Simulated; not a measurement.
Computed results, one entry a study. Some values are withheld and marked by numbers in brackets.

**AlP (F-43m):C_P (−1), local modes and isotope shifts**

The cell holds 64 atoms: 32 Al, 31 P and 1 C. Cell: a = 10.940 Å, b = 10.940 Å, c = 10.940 Å, α = 90.0°, β = 90.0°, γ = 90.0°. It derives from AlP (space group F-43m). Nearest the centre at fractional (0.375, 0.375, 0.375): C8 at 0.01 Å, Al12 at 2.00 Å, Al57 at 2.01 Å, Al19 at 2.01 Å, Al34 at 2.01 Å, P14 at 3.78 Å, P15 at 3.78 Å, P5 at 3.79 Å. The cell carries charge −1.

| Quantity | Value |
| --- | --- |
| method | plane-wave PAW DFT, PBEsol; finite-displacement force constants among the atoms nearest to a defect, the others at rest |
| program | unnamed code |
| settings | cutoff 420 eV, 1×1×1 k-mesh, smearing width 0.01 eV, host energy dense -632.868 eV/atom, host miss at planned k 0.0539219 eV/atom, planned k 1x1x1 Gamma-centred, sites displaced 5, cell from the host's, relaxed in a run of its own |
| cost | 1 run, 2.3 min in all on 4 threads of Arm Neoverse V2, shared host (the runs of this entry) |
| notes | The cell carries charge −1 in a uniform background. One k-point samples the zone, so gaps and level spacings can miss the band edges. Limits: harmonic modes at zero temperature, the far atoms held, one cell of 64 atoms sampled at the zone centre, and PBEsol’s own bond lengths, which move frequencies by a few per cent. |
| atoms displaced | 5 |
| highest modes | 627 (3 modes), 415, 320 (3 modes), 318 (2 modes) cm⁻¹ |
| highest mode lies on | [1] |

Fill in the bracketed values.

[1] highest mode lies on (Al32P31C (C_P)): C8, share 0.82. The highest mode among the displaced atoms lies at 627 cm⁻¹, with a share of 0.82 on C8.

[Hosts, paths, dates, database ids (printed as entryN), source tags and the programs' standing remarks are cut or masked in the printed files.]
